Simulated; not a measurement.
**Photoemission of amorphous ZrO2**

How wide do site differences make the core lines of amorphous ZrO2?

Main program and level: unnamed code; DFT, r2SCAN, plane-wave PAW, default files, scalar-relativistic.

### 1. Set-up

The cell holds 30 atoms: 10 Zr and 20 O. Its edges and angles: a = 7.328 Å, b = 7.328 Å, c = 7.328 Å, α = 90.0°, β = 90.0°, γ = 90.0°. How the cell was made: glass; density 5.2 g/cm³; hottest run set to 3500 K; random start, relaxed, three short dynamics runs, relaxed.

### 2. Relaxation

Random starting positions are first pushed apart, with loose settings.

The input, input.yaml:

```yaml
crystal:
  lattice:
    - [7.327931251, 0.0, 0.0]
    - [0.0, 7.327931251, 0.0]
    - [0.0, 0.0, 7.327931251]
  atoms:
    - { symbol: Zr, position: [0.9430561056, 0.5113275528, 0.9762437057] }
    - { symbol: Zr, position: [0.5439414008, 0.9022150797, 0.4771535238] }
    - { symbol: Zr, position: [0.4304962777, 0.7889467175, 0.9841529999] }
    - { symbol: Zr, position: [0.3950105103, 0.3073579197, 0.8070479361] }
    - { symbol: Zr, position: [0.9631421219, 0.2320746092, 0.5353848648] }
    - { symbol: Zr, position: [0.0288872796, 0.7327991683, 0.4488575166] }
    - { symbol: Zr, position: [0.4731132951, 0.3905651552, 0.301776103] }
    - { symbol: Zr, position: [0.4698368554, 0.5485340141, 0.4997388273] }
    - { symbol: Zr, position: [0.2851963142, 0.5259623282, 0.3206717788] }
    - { symbol: Zr, position: [0.402682324, 0.1686866376, 0.0394330144] }
    - { symbol: O, position: [0.0332688855, 0.0753880113, 0.9995885857] }
    - { symbol: O, position: [0.1370949518, 0.1794103672, 0.8172976356] }
    - { symbol: O, position: [0.8263234245, 0.5972704278, 0.6960680711] }
    - { symbol: O, position: [0.0047660387, 0.0360627172, 0.7540169854] }
    - { symbol: O, position: [0.6635609825, 0.5755698147, 0.9812759977] }
    - { symbol: O, position: [0.2641281492, 0.9440957792, 0.6520137345] }
    - { symbol: O, position: [0.2581247436, 0.1583706857, 0.4987505641] }
    - { symbol: O, position: [0.8879840475, 0.0006918791, 0.2455924146] }
    - { symbol: O, position: [0.7933273145, 0.265349426, 0.1004862362] }
    - { symbol: O, position: [0.8852990906, 0.8723579495, 0.0797500588] }
    - { symbol: O, position: [0.5177033696, 0.7456302193, 0.7153476921] }
    - { symbol: O, position: [0.03796807, 0.7536827826, 0.1198221298] }
    - { symbol: O, position: [0.7944635226, 0.1130731852, 0.929298461] }
    - { symbol: O, position: [0.6794735111, 0.2861326522, 0.8746681929] }
    - { symbol: O, position: [0.4292566258, 0.9776653014, 0.7650844275] }
    - { symbol: O, position: [0.0757252621, 0.1626876032, 0.1805067507] }
    - { symbol: O, position: [0.1724092998, 0.9392980478, 0.9648123103] }
    - { symbol: O, position: [0.9976971057, 0.3633585366, 0.2404799415] }
    - { symbol: O, position: [0.8268007121, 0.7836191747, 0.760699284] }
    - { symbol: O, position: [0.1956872799, 0.9281373731, 0.3050345951] }
kpoints:
  mp_grid: { grid: [1, 1, 1] }
scf:
  occupations: { method: fermi_dirac, width: 0.1 }
  n_extra_bands: 21
hamiltonian:
  xc: r2scan
  pseudopotentials: { kind: paw }
output:
  forces: true
basis:
  ecutwfc: 320
relax:
  f_tol: 0.2
  max_steps: 25
```

Launch:

```console
$ dft run input.yaml --threads 8 --pin off --max-ram 40960MiB --backend cuda --events-out ev --progress --plain --runs-dir out
```

Numbers of over 12 decimals in the logs are rounded to 6 here.

Log:

```text
Warning: basis.ecutwfc = 320 eV is below the records' recommended 500 eV, and the density's cutoff is lower with it unless basis.ecutrho_ratio is high enough to keep the records' density cutoff: compare with a run at a higher cutoff
The last accepted step is kept in <dir> (removed where the run ends without a failure and the disk answers)
scf.n_extra_bands = 21 over 120 filled bands (N_el = 240.0): the run solves 141 bands
Engine: dft, aarch64-unknown-linux-gnu
Pseudopotentials: kind: paw
Pseudopotential: Zr, paw, valence charge 12, recommended cutoff 500 eV (meta_gga), Zr.paw
Pseudopotential: O, paw, valence charge 6, recommended cutoff 500 eV (meta_gga), O.paw
Functional definition: r2SCAN
  parameter k0 = 0.174
  parameter k1 = 0.065
  parameter a1 = 4.9479
  exchange = r2scan_x(k0 = k0, k1 = k1, a1 = a1)
  correlation = r2scan_c
[...]
Crystal: 30 atoms, lattice volume = 393.499 Å³
Basis set: ecut = 320 eV, 5137 PW (Γ), exchange–correlation on 180×180×180 points (64 copies of the dense FFT grid, shifted against one another)
Bands: 141, of which v1, the nominal top of the filled ones, is band 120 counted from 1 (119 counted from 0)
Symmetry: 1 space group operations
Space group: P1 (ITA 1), of the structure as read, at distance tolerance 7.3e-5 Å
k-points: 1
Non-local potential: Zr, projectors of the file, l = 0: 3, l = 1: 2, l = 2: 2, l = 3: 2
Non-local potential: O, projectors of the file, l = 0: 2, l = 1: 2, l = 2: 1
PAW form: soft (Blöchl's): semilocal exchange-correlation on the pseudo side does not see the compensation charge
PAW frozen core: Zr, regenerated for the run's functional (the file was generated under x = pbe(κ = 0.804, μ = 0.219515), c = pbe(β = 0.066725))
PAW frozen core: O, regenerated for the run's functional (the file was generated under x = pbe(κ = 0.804, μ = 0.219515), c = pbe(β = 0.066725))
PAW one-centre angular grid: Zr, 590 points (default); XC on 160 Gauss nodes
PAW one-centre angular grid: O, 302 points (default); XC on 160 Gauss nodes
Initial density: superposition of atomic densities (neutral atoms: chi_scale 0, normalization atom), corrected by the library's trained network
Initial wavefunctions: pseudopotential atomic-orbital guess
[...]
Functional: x = r2scan, c = r2scan; τ floored in thin density (d = 2e-4 eV/Å³)
SCF iter   1: F=—  HF=-53237.645940 eV  |F-HF|=—  |Δ(HF+E_count)|=         —  Δρ=5.48e-2  dr2=3.48e1  dr2_τ=3.95e0  ethr=1.77e-3  ⟨swp⟩=6.0  Hψ=565  notcnv=0
preconditioner: auto → LDOS  [insulator: Δε(μ)=0.293 eV  Ē_g=9.276 eV  σ=0.100 eV  W_gap=0.62  n_scr=92 (ndim 8)  ℏωp=23.2 eV  f_vac=0.011  D(μ)=9.89/eV (n_scr^D=80)  ε∞_Penn≈7.3  β→1.0]
[...]
relax step   2: F+E_penalty+E_count = -53255.09730725 eV  Δ(F+E_penalty+E_count) = -2.014e1 eV  max|allowed force component| = 1.325e1 eV/Å  Δτ_max = 0.1950 Å  (12 SCF iters, dr2 threshold 1.00e-4 eV, accepted)
[...]
relax step   7: F+E_penalty+E_count = -53302.64345204 eV  Δ(F+E_penalty+E_count) = -3.836e0 eV  max|allowed force component| = 3.911e0 eV/Å  Δτ_max = 0.2000 Å  (8 SCF iters, dr2 threshold 1.00e-4 eV, accepted)
[...]
relax step  17: F+E_penalty+E_count = -53321.76452907 eV  Δ(F+E_penalty+E_count) = -1.388e0 eV  max|allowed force component| = 3.321e0 eV/Å  Δτ_max = 0.2000 Å  (10 SCF iters, dr2 threshold 1.00e-4 eV, accepted)
[...]
relax step  25: F+E_penalty+E_count = -53338.64011156 eV  Δ(F+E_penalty+E_count) = -1.899e0 eV  max|allowed force component| = 2.077e0 eV/Å  Δτ_max = 0.2000 Å  (15 SCF iters, accepted)
Step failed. What follows is not a result of the run: it is the report of the last solve that finished, which converged after 15 SCF iterations.
Free energy (F): -53338.640112 eV
Harris-Foulkes:  -53338.640112 eV  (|F-HF|=2.13e-8)
Internal energy: -53338.363166 eV  (E = F + TS)
E sigma→0 (E₀):  -53338.501639 eV
Entropy (-TS):   -0.276946 eV (-9.232 meV/atom)
Fermi energy:    10.852659 eV
--- Per-component energies (eV) ---
  E_band       = -1527.770775
  E_kinetic    = 6940.770077
  E_local      = -15349.922774  (includes V_loc(G=0)·N_el)
  E_nonlocal   = 1685.588287
  E_hartree    = 5360.670403
  E_xc         = -3053.489039
  E_vxc        = -4268.602078  (∫ρ·V_xc dr)
  E_paw        = -32889.661123  (= ΣΔE_a)
  E_vpaw       = -1521.692027  (= ΣTr[D̂ρ^β])
  E_aug_tail   = 0.129652  (compensation charges beyond the density's cutoff)
  E_vtau       = 264.618339  (kinetic-family band-sum trace: ∫τ·v_τ [+ j·A + Jᵃ·Aᵃ] dr)
  E_ewald      = -16030.162414
  E_core_change = -2.286235  (= ΣΔE_core)
  E_smearing   = -0.276946  (= −TS)
  E_closure    = -0.000000  (closes the sum)
  Σ components = -53338.640112   (vs F -53338.640112, Δ=0.00e0)
--- Forces (eV/Å), atoms counted from 1 ---
  atom   1  Zr     0.36122876     0.18366156    -0.63386597
  atom   2  Zr    -2.07750117     1.34533194     2.01499930
  atom   3  Zr    -1.09884992     0.86420808    -0.51988451
  atom   4  Zr     1.08993820    -1.18340694    -0.13031621
  atom   5  Zr     0.61975025    -0.20702312     0.28862719
  atom   6  Zr     0.72892720     0.56856540    -0.12154434
  atom   7  Zr     0.35348175     0.02357645    -0.77750744
  atom   8  Zr    -0.66886299     0.04822909    -0.15547215
[...]
atom  27  O      0.29226248     0.43916973    -0.94284399
  atom  28  O     -0.26048064    -0.28787529    -0.10382444
  atom  29  O      0.51599029    -0.63969984     1.23174025
  atom  30  O     -0.19851131    -0.91035356    -0.32056837
  max |Σ_I F_I| component: 1.89e-4 eV/Å
End of that report.
this run last wrote the structure of step 25 to <dir>
Error: geometry relaxation did not converge after 25 steps: max|allowed force component| = 2.08e0 eV/Å (threshold 2.0e-1). Raise `relax.max_steps` over both its present limit and 25, loosen `relax.f_tol`, or start from a geometry closer to equilibrium. Where this run's directory can be resumed (`checkpoint.write`), a resume goes on for up to `relax.max_steps` more
```

Wall time 9.5 s (1 × NVIDIA GB200 with 8 threads of Arm Neoverse V2, shared host); peak memory 1 GiB.

The run stopped without converging, so none of its numbers is a property of the system.

The program's message: “Error: geometry relaxation did not converge after 25 steps: max|allowed force component| = 2.08e0 eV/Å (threshold 2.0e-1). Raise `relax.max_steps` over both its present limit and 25, loosen `relax.f_t …”

(Part 1 of 6 ends here.)

[Logs are printed without paths, hosts, clocks, repeated set-up lines and the standing remarks that a program may print on its own settings, such as how far it seeks lower states.]

[Hosts, paths, dates, database ids (printed as entryN), source tags and the programs' standing remarks are cut or masked in the printed files.]

[Maps of the electrostatic potential energy from the program leave out the sawtooth potential of an applied field or a dipole correction, so their vacuum need not be flat; work functions include it.]
